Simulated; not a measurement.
# Random alloy of the tetragonal HfO2-TiO2 line, x = 0.1875 (96 atoms): from LDA to hybrid functionals, part 2 of 3

Wanted: a ladder of functionals for random alloy of the tetragonal HfO2-TiO2 line, x = 0.1875 (96 atoms) at one geometry.

Kohn-Sham DFT, PBE, PAW (set soft_2), plane waves.

The cell: 26 Hf, 64 O and 6 Ti. The host structure and its lattice constant were typed by rule, without a check against the phase diagram. The Brillouin zone is sampled at Γ only, in a cell whose shortest periodic width is 10 Å. The levels lack spin–orbit coupling.

So far. Step 2 (Plane-wave single point): The r.m.s. force component of 0.60 eV/Å and the pressure of 3.1 GPa set the scale for the differences below.

## Step 3: Functional HSE06

HSE06 mixes in a quarter of exact exchange at short range, which counters self-interaction, at a higher cost.

This step: Kohn-Sham DFT, HSE06, PAW (set soft_2), plane waves.

input.yaml

```yaml
crystal:
  lattice:
    - [10.05861, 0.0, 0.0]
    - [0.0, 10.05861, 0.0]
    - [0.0, 0.0, 10.36168]
  atoms:
    [... the 96 atom lines of step 2 ...]
kpoints:
  mp_grid: { grid: [1, 1, 1] }
hamiltonian:
  xc: hse06
scf:
  occupations: { method: fixed }
output:
  forces: true
  stress: true
  populations: true
  dos:
    method: { smearing: { sigma: 0.08 } }
    de: 0.1
    projected: { site_lists: { Hf: [Hf], O: [O], Ti: [Ti] } }
  eigenvalues: true
```

Launch:

```console
> dft run input.yaml --threads 4 --pin off --max-ram 8192MiB --backend cpu --events-out ev --progress --plain --runs-dir out
```

Numbers of over 12 decimals in the logs are rounded to 6 here.

What it wrote:

```text
Warning: output.stress: scf.convergence.dr2_threshold = 1e-7 eV (the SCF's general default) is looser than the 1.6e-9 eV advised for a printed stress (1e-10 eV for each atom of the cell: 96, of which 16 are counted). What an SCF threshold leaves in a stress goes as its square root, and in the free energy as the threshold itself, and one threshold admits the most on a small cell: [...]
Warning: output.stress: scf.exx.energy_threshold = 1e-6 eV is looser than the 1.6e-7 eV advised for a stress under a hybrid functional (1e-8 eV for each atom of the cell: 96, of which 16 are counted). Every SCF of the exchange loop can meet its threshold on dr2 while the loop round them stops early: [...]
exact exchange: scf.exx.singularity resolves to wigner_seitz, which cuts the screened interaction at the faces of the exchange supercell's Wigner-Seitz cell, so that each pair interacts once, at the shortest of its separations (the periodic images that this leaves out come, [...]
[...]
davidson cushion auto → on  (no smearing: the cushion is to keep the highest requested band from converging to the state above it; pin scf.eigensolver.cushion to override)
Crystal: 96 atoms, lattice volume = 1048.350 Å³
Basis set: ecut = 420 eV, 20519 PW (Γ), exchange–correlation on 144×144×144 points (8 copies of the dense FFT grid, shifted against one another)
Bands: 680, of which v1, the nominal top of the filled ones, is band 566 counted from 1 (565 counted from 0)
Symmetry: 1 space group operations
[...]
k-points: 1
[...]
SCF iter   1: F=—  HF=-460223.662036 eV  |F-HF|=—  |Δ(HF+E_count)|=         —  Δρ=4.14e-3  dr2=1.38e-1  ethr=1.77e-3  ⟨swp⟩=6.0  Hψ=2792  notcnv=0
[...]
SCF iter   5: F=—  HF=-460223.676778 eV  |F-HF|=—  |Δ(HF+E_count)|=   2.24e-3  Δρ=3.53e-4  dr2=7.08e-4  ethr=6.22e-8  ⟨swp⟩=3.0  Hψ=3050  notcnv=0
SCF iter   6: F=-460223.677086 eV  HF=-460223.677045 eV  |F-HF|=4.11e-5  |Δ(HF+E_count)|=   2.67e-4  Δρ=1.56e-4  dr2=1.37e-4  ethr=6.22e-8  ⟨swp⟩=3.0  Hψ=1702  notcnv=0
SCF 1 stopped early in 6 iterations: F = -460223.677086 eV  dr2 = 1.37e-4
[...]
Exchange kernel: α = 0.2500, screened, ω = 0.2079 Å⁻¹, Wigner–Seitz truncation, v(0) = 913.2297 eV·Å³, q-mesh 1×1×1, nearest image of the exchange supercell L = 10.06 Å, pair-density grid 50×50×54, without the augmentation charges, whose exchange is taken in its separable form (sized by the pseudopotential files, [...]
Frozen-core exchange: fock
SCF iter   1: F=—  HF=-460225.403772 eV  |F-HF|=—  |Δ(HF+E_count)|=         —  Δρ=2.27e-2  dr2=8.69e0  ethr=1.21e-7  ⟨swp⟩=8.0  Hψ=4278  notcnv=0
[...]
SCF iter   8: F=—  HF=-460222.959712 eV  |F-HF|=—  |Δ(HF+E_count)|=   5.71e-4  Δρ=2.13e-4  dr2=4.77e-4  ethr=1.21e-7  ⟨swp⟩=4.0  Hψ=1616  notcnv=0
SCF iter   9: F=-460222.959590 eV  HF=-460222.959657 eV  |F-HF|=6.75e-5  |Δ(HF+E_count)|=   5.50e-5  Δρ=7.78e-5  dr2=1.89e-4  ethr=3.25e-8  ⟨swp⟩=4.0  Hψ=1591  notcnv=0
SCF 2 stopped early in 9 iterations: F = -460222.959590 eV  dr2 = 1.89e-4
  Residual-converged pass: ⟨swp⟩=4.0  Hψ=2203  notcnv=0  max |occ|·‖R‖ = 4.1e-6 eV (tolerance 6.7e-6 eV)  dr2=1.90e-4  dr2_onsite=5.59e-6  max |Δocc| = 0.0e0
[...]
hybrid outer 1: dexx = +6.832e-1 eV, tail = 1.37e-2 eV
[...]
Frozen-core exchange: fock
SCF iter   1: F=—  HF=-460222.929707 eV  |F-HF|=—  |Δ(HF+E_count)|=         —  Δρ=1.62e-4  dr2=1.95e-4  ethr=6.05e-6  ⟨swp⟩=3.0  Hψ=1501  notcnv=0
[...]
SCF iter   6: F=—  HF=-460222.929843 eV  |F-HF|=—  |Δ(HF+E_count)|=   2.91e-6  Δρ=1.15e-5  dr2=1.50e-6  ethr=1.37e-10  ⟨swp⟩=8.0  Hψ=1872  notcnv=0
SCF iter   7: F=-460222.929843 eV  HF=-460222.929843 eV  |F-HF|=1.34e-8  |Δ(HF+E_count)|=   3.37e-7  Δρ=2.11e-6  dr2=1.02e-7  ethr=1.25e-10  ⟨swp⟩=3.0  Hψ=1575  notcnv=0
SCF 3 stopped early in 7 iterations: F = -460222.929843 eV  dr2 = 1.02e-7
[...]
hybrid outer 2: dexx = +9.523e-5 eV, tail = 1.63e-6 eV, Δε = 8.51e-3 eV (about 2.06e-4 eV left of the loop's levels), ΔF = 1.37e-2 eV/Å (tail 2.53e-3)
[...]
Frozen-core exchange: fock
SCF iter   1: F=—  HF=-460222.929833 eV  |F-HF|=—  |Δ(HF+E_count)|=         —  Δρ=3.59e-6  dr2=1.58e-7  ethr=7.22e-10  ⟨swp⟩=8.0  Hψ=1679  notcnv=0
[...]
SCF iter   4: F=-460222.929833 eV  HF=-460222.929833 eV  |F-HF|=3.78e-9  |Δ(HF+E_count)|=   3.61e-9  Δρ=4.77e-7  dr2=4.12e-9  ethr=1.02e-11 (applied; sched 1.49e-12)  ⟨swp⟩=8.0  Hψ=1601  notcnv=0
SCF 4 converged in 4 iterations: F = -460222.929833 eV  dr2 = 4.12e-9
[...]
hybrid SCF converged: 3 outer / 20 inner (+6 warm-up), last move |dexx| = 4.73e-8 eV, tail = 1.19e-8 eV
Stability not checked: this state was not tested for a lower state beside it, because the functional holds exact exchange (a hybrid, or Hartree-Fock), whose exchange loop this test does not read (fock_operator; see scf.lower_state_search)
Free energy (F): -460222.929833 eV
Frozen-core exchange: fock
[...]
Internal energy: -460222.929833 eV  (E = F + TS)
E sigma→0 (E₀):  -460222.929833 eV
Fermi energy:    13.087956 eV
[...]
Σ components = -460222.929833   (vs F -460222.929833, Δ=-5.82e-11)
--- Forces (eV/Å), atoms counted from 1 ---
  atom   1  Hf    -0.45704284    -0.11115760     0.18727789
  atom   2  Hf    -0.03508682    -0.36121159     0.85756026
  atom   3  O     -1.50139223     1.60761633     0.13670479
  atom   4  O     -0.52324021    -0.46077086     0.34349208
[...]
atom  96  O     -0.04640873     0.28170400     0.40468889
  max |Σ_I F_I| component: 8.45e-5 eV/Å
--- Stress (GPa, compression-positive) ---
       -3.301101       0.209247       0.161627
        0.209247      -3.314868       0.179667
        0.161627       0.179667      -4.058812
  P = ⅓ Tr σ = -3.5583 GPa (-35.583 kbar)
--- Band table (eV) ---
[...]
--- Löwdin populations: 96 sites ---
  site symbol       q [e]
     0     Hf     24.4282
     1     Hf     24.4303
     2      O      6.7453
[...]
95      O      6.7184
  spilling = 0.003009 (of n_electrons = 1132.000000)
```

It took 26 min on 4 threads of Arm Neoverse N1, shared host; peak memory 5.4 GiB.

The program notes that the exchange threshold is loose for the stress and the SCF threshold is loose for the stress.

Forces differ from the reference by 68 meV/Å r.m.s., 11 % of their size; the pressure by -6.6 GPa and the gap by +1.5 eV. It took 26 min and 26 cycles; the reference's time can't be set against it, since the two runs asked for unlike analyses.

Read from the output:

* free energy: -460222.9298 eV
* free energy per atom: -4793.9889 eV/atom
* SCF cycles: 26
* pressure: -3.558 GPa
* r.m.s. force component: 0.6606 eV/Å
* longest force: 2.293 eV/Å
* Fermi energy: 13.09 eV
* gap (highest filled to lowest empty level): 3.819 eV
* spilling of the projection: 0.003009

Length of the force by element:

```csv
element,coordination,atoms,mean length of the force (eV/Å),spread,least,most
Hf,all,26,0.875,0.305,0.392,1.46
O,all,64,1.05,0.699,0.185,2.29
Ti,all,6,0.486,0.141,0.266,0.729
```

Löwdin charges by element (they lack the spilled electrons, 0.035 e an atom on average):

```csv
element,coordination,atoms,mean charge (e),spread,least,most
Hf,all,26,1.57,0.008,1.55,1.58
O,all,64,-0.738,0.008,-0.752,-0.718
Ti,all,6,1.64,0.0036,1.64,1.65
```

Density of states as counts of states in windows of 1 eV (from the Fermi level), total and the larger projections:

```csv
from (eV),to (eV),total,O p,Hf d,Ti d
-10,-7,0.0,0.0,0.0,0.0
-7,-6,4.0,2.6,0.9,0.1
-6,-5,20.7,15.0,3.8,0.4
-5,-4,82.2,60.5,15.8,2.9
-4,-3,61.0,48.2,6.1,2.0
-3,-2,80.1,67.9,6.4,2.2
-2,-1,63.2,54.5,4.7,1.9
-1,0,69.2,63.9,2.6,1.2
0,1,3.6,3.4,0.0,0.0
1,3,0.0,0.0,0.0,0.0
3,4,12.9,1.0,0.3,11.4
4,5,20.4,2.4,1.0,16.2
```

The curve was stored every 0.10 eV, coarse against its broadening of 0.08 eV, so these counts are rough.

With fixed occupations the program's Fermi level is the highest filled level; weight inside the gap is the broadening of levels at its edges.

Between -26 and -10 eV lie 492 more states.

The stored curve holds about 876 of the 1132 electrons; the rest, give or take the few that broadening carries across the Fermi level, lie in deeper levels below its range.

The levels nearest the highest filled one (over half full), pooled over k-points and spins:

```csv
level less the highest filled one (eV),occupation
-0.149,2
-0.143,2
-0.0637,2
-0.0525,2
-0.0131,2
0,2
3.82,0
3.85,0
3.87,0
3.89,0
3.91,0
3.95,0
```

## Step 4: Functional r2SCAN (500 eV)

The meta-GGA r2SCAN uses the kinetic energy density as well as the density and its gradient. Besides, the cutoff goes from 420 to 500 eV.

This step: Kohn-Sham DFT, r2SCAN, PAW (set soft_2), plane waves.

input.yaml, as its differences from that of step 3:

```diff
@@ -10,3 +10,3 @@
 hamiltonian:
-  xc: hse06
+  xc: r2scan
 scf:
```

What it wrote:

```text
[...]
Crystal: 96 atoms, lattice volume = 1048.350 Å³
Basis set: ecut = 500 eV, 26517 PW (Γ), exchange–correlation on 300×300×320 points (64 copies of the dense FFT grid, shifted against one another)
Bands: 680, of which v1, the nominal top of the filled ones, is band 566 counted from 1 (565 counted from 0)
Symmetry: 1 space group operations
[...]
k-points: 1
[...]
SCF iter   1: F=—  HF=-460651.970105 eV  |F-HF|=—  |Δ(HF+E_count)|=         —  Δρ=1.77e-2  dr2=4.36e0  dr2_τ=6.82e0  ethr=1.77e-3  ⟨swp⟩=4.0  Hψ=1927  notcnv=0  defer=102
[...]
SCF iter  11: F=—  HF=-460653.344077 eV  |F-HF|=—  |Δ(HF+E_count)|=   2.71e-8  Δρ=4.58e-6  dr2=2.49e-7  dr2_τ=2.92e-8  ethr=5.35e-11  ⟨swp⟩=2.0  Hψ=1117  notcnv=0  defer=102
SCF iter  12: F=-460653.344077 eV  HF=-460653.344077 eV  |F-HF|=4.13e-9  |Δ(HF+E_count)|=   3.57e-8  Δρ=1.11e-6  dr2=1.26e-8  dr2_τ=2.28e-9  ethr=8.83e-12  ⟨swp⟩=10.0  Hψ=2722  notcnv=0
SCF 1 converged in 12 iterations: F = -460653.344077 eV  dr2 = 1.26e-8
[...]
SCF converged after 12 iterations
Free energy (F): -460653.344077 eV
[...]
Internal energy: -460653.344077 eV  (E = F + TS)
E sigma→0 (E₀):  -460653.344077 eV
Fermi energy:    13.743654 eV
[...]
Σ components = -460653.344077   (vs F -460653.344077, Δ=0.00e0)
--- Forces (eV/Å), atoms counted from 1 ---
  atom   1  Hf    -0.45083341    -0.11138306     0.19045857
  atom   2  Hf    -0.02407077    -0.35255044     0.84288482
  atom   3  O     -1.37925619     1.48154032     0.18268203
  atom   4  O     -0.48961727    -0.48613357     0.42695855
[...]
atom  96  O     -0.03740183     0.27631907     0.34973620
  max |Σ_I F_I| component: 1.72e-5 eV/Å
--- Stress (GPa, compression-positive) ---
       -2.650230       0.215457       0.178554
        0.215457      -2.662510       0.182195
        0.178554       0.182195      -3.178710
  P = ⅓ Tr σ = -2.8305 GPa (-28.305 kbar)
--- Band table (eV) ---
[...]
--- Löwdin populations: 96 sites ---
  site symbol       q [e]
     0     Hf     24.4785
     1     Hf     24.4801
     2      O      6.7108
[...]
95      O      6.6973
  spilling = 0.002743 (of n_electrons = 1132.000000)
```

Run time: 2.4 min. Hardware: 4 threads; peak memory 3.7 GiB; 9.3 min of CPU time.

Forces differ from the reference by 39 meV/Å r.m.s., 6.4 % of their size; the pressure by -5.9 GPa and the gap by +0.32 eV. It took 2.4 min and 12 cycles; the reference's time can't be set against it, since the two runs asked for unlike analyses.

## Step 5: Functional LDA

LDA has no gradient correction and tends to overbind.

This step: Kohn-Sham DFT, LDA, PAW (set soft_2), plane waves.

input.yaml, as its differences from that of step 4:

```diff
@@ -10,3 +10,3 @@
 hamiltonian:
-  xc: r2scan
+  xc: lda
 scf:
```

What it wrote:

```text
[...]
Crystal: 96 atoms, lattice volume = 1048.350 Å³
Basis set: ecut = 420 eV, 20519 PW (Γ)
Bands: 680, of which v1, the nominal top of the filled ones, is band 566 counted from 1 (565 counted from 0)
Symmetry: 1 space group operations
[...]
k-points: 1
[...]
SCF iter   1: F=—  HF=-452802.536784 eV  |F-HF|=—  |Δ(HF+E_count)|=         —  Δρ=2.11e-2  dr2=4.28e0  ethr=1.77e-3  ⟨swp⟩=4.0  Hψ=2118  notcnv=0  defer=102
[...]
SCF iter  11: F=—  HF=-452801.527232 eV  |F-HF|=—  |Δ(HF+E_count)|=   3.81e-8  Δρ=5.72e-6  dr2=3.98e-7  ethr=9.13e-11  ⟨swp⟩=2.0  Hψ=1118  notcnv=0  defer=102
SCF iter  12: F=-452801.527232 eV  HF=-452801.527232 eV  |F-HF|=1.65e-8  |Δ(HF+E_count)|=   2.03e-8  Δρ=2.02e-6  dr2=4.69e-8  ethr=8.83e-12  ⟨swp⟩=11.0  Hψ=3140  notcnv=0
SCF 1 converged in 12 iterations: F = -452801.527232 eV  dr2 = 4.69e-8
[...]
SCF converged after 12 iterations
Free energy (F): -452801.527232 eV
[...]
Internal energy: -452801.527232 eV  (E = F + TS)
E sigma→0 (E₀):  -452801.527232 eV
Fermi energy:    13.707857 eV
[...]
Σ components = -452801.527232   (vs F -452801.527232, Δ=0.00e0)
--- Forces (eV/Å), atoms counted from 1 ---
  atom   1  Hf    -0.41575694    -0.12001955     0.16391864
  atom   2  Hf    -0.03003439    -0.31423277     0.76359655
  atom   3  O     -1.26069027     1.35282249     0.23896454
  atom   4  O     -0.43805441    -0.45196688     0.44293953
[...]
atom  96  O     -0.04113181     0.25601947     0.27291548
  max |Σ_I F_I| component: 4.46e-5 eV/Å
--- Stress (GPa, compression-positive) ---
      -11.042153       0.188529       0.153759
        0.188529     -11.054055       0.169198
        0.153759       0.169198     -11.316109
  P = ⅓ Tr σ = -11.1374 GPa (-111.374 kbar)
--- Band table (eV) ---
[...]
--- Löwdin populations: 96 sites ---
  site symbol       q [e]
     0     Hf     24.6306
     1     Hf     24.6316
     2      O      6.6394
[...]
95      O      6.6228
  spilling = 0.002722 (of n_electrons = 1132.000000)
```

Wall time 77 s (4 threads); peak memory 2 GiB.

Forces differ from the reference by 67 meV/Å r.m.s., 11 % of their size; the pressure by -14 GPa and the gap by -0.064 eV.

## Step 6: Functional PBEsol

PBEsol restores the gradient expansion of exchange for slowly varying densities and usually gives shorter bonds in solids than PBE.

This step: Kohn-Sham DFT, PBEsol, PAW (set soft_2), plane waves.

input.yaml, as its differences from that of step 5:

```diff
@@ -10,3 +10,3 @@
 hamiltonian:
-  xc: lda
+  xc: pbesol
 scf:
```

What it wrote:

```text
[...]
Crystal: 96 atoms, lattice volume = 1048.350 Å³
Basis set: ecut = 420 eV, 20519 PW (Γ), exchange–correlation on 144×144×144 points (8 copies of the dense FFT grid, shifted against one another)
Bands: 680, of which v1, the nominal top of the filled ones, is band 566 counted from 1 (565 counted from 0)
Symmetry: 1 space group operations
[...]
k-points: 1
[...]
SCF iter   1: F=—  HF=-456445.822252 eV  |F-HF|=—  |Δ(HF+E_count)|=         —  Δρ=1.86e-2  dr2=3.01e0  ethr=1.77e-3  ⟨swp⟩=4.0  Hψ=2106  notcnv=0  defer=102
[...]
SCF iter  11: F=—  HF=-456445.097759 eV  |F-HF|=—  |Δ(HF+E_count)|=   1.48e-7  Δρ=5.98e-6  dr2=4.59e-7  ethr=6.08e-11  ⟨swp⟩=2.0  Hψ=1144  notcnv=0  defer=102
SCF iter  12: F=-456445.097759 eV  HF=-456445.097759 eV  |F-HF|=1.29e-8  |Δ(HF+E_count)|=  4.07e-10  Δρ=2.12e-6  dr2=5.59e-8  ethr=8.83e-12  ⟨swp⟩=10.0  Hψ=3407  notcnv=0
SCF 1 converged in 12 iterations: F = -456445.097759 eV  dr2 = 5.59e-8
[...]
SCF converged after 12 iterations
Free energy (F): -456445.097759 eV
[...]
Internal energy: -456445.097759 eV  (E = F + TS)
E sigma→0 (E₀):  -456445.097759 eV
Fermi energy:    13.960765 eV
[...]
Σ components = -456445.097759   (vs F -456445.097759, Δ=0.00e0)
--- Forces (eV/Å), atoms counted from 1 ---
  atom   1  Hf    -0.42377364    -0.10980369     0.18188857
  atom   2  Hf    -0.01414988    -0.33905599     0.79525162
  atom   3  O     -1.31195245     1.40512071     0.16178162
  atom   4  O     -0.46916296    -0.45798429     0.37230548
[...]
atom  96  O     -0.02857159     0.25649871     0.34335893
  max |Σ_I F_I| component: 1.26e-5 eV/Å
--- Stress (GPa, compression-positive) ---
       -4.517499       0.208874       0.180539
        0.208874      -4.529196       0.182524
        0.180539       0.182524      -4.996833
  P = ⅓ Tr σ = -4.6812 GPa (-46.812 kbar)
--- Band table (eV) ---
[...]
--- Löwdin populations: 96 sites ---
  site symbol       q [e]
     0     Hf     24.6061
     1     Hf     24.6073
     2      O      6.6509
[...]
95      O      6.6344
  spilling = 0.002741 (of n_electrons = 1132.000000)
```

It took 79 s on 4 threads; peak memory 2.1 GiB; 5.1 min of CPU time.

Forces differ from the reference by 32 meV/Å r.m.s., 5.3 % of their size; the pressure by -7.8 GPa and the gap by -0.018 eV.

## Step 7: Cost against change

Differences are against the plane-wave reference (Kohn-Sham DFT, PBE, PAW (set soft_2), plane waves), whose r.m.s. force component is 0.601 eV/Å. Times are for 4 threads of Arm Neoverse N1, shared host. The reference's time includes grids, which some other runs skip.

```csv
run,"Δ force, r.m.s. (meV/Å)",share of r.m.s. force (%),Δ pressure (GPa),Δ gap (eV),cycles,time,host memory (GiB)
reference,-,-,-,-,11,83 s,2.0
functional HSE06,68.1,11.3,-6.65,1.51,26,26 min,5.4
functional r2SCAN (500 eV),38.7,6.44,-5.92,0.325,12,2.4 min,3.7
functional LDA,67.0,11.2,-14.2,-0.0635,12,77 s,2.0
functional PBEsol,31.9,5.31,-7.77,-0.0175,12,79 s,2.1
```

(Part 2 of 3 ends here.)

[Logs are printed without paths, hosts, clocks, repeated set-up lines and the standing remarks that a program may print on its own settings, such as how far it seeks lower states.]

[Hosts, paths, dates, database ids (printed as entryN), source tags and the programs' standing remarks are cut or masked in the printed files.]
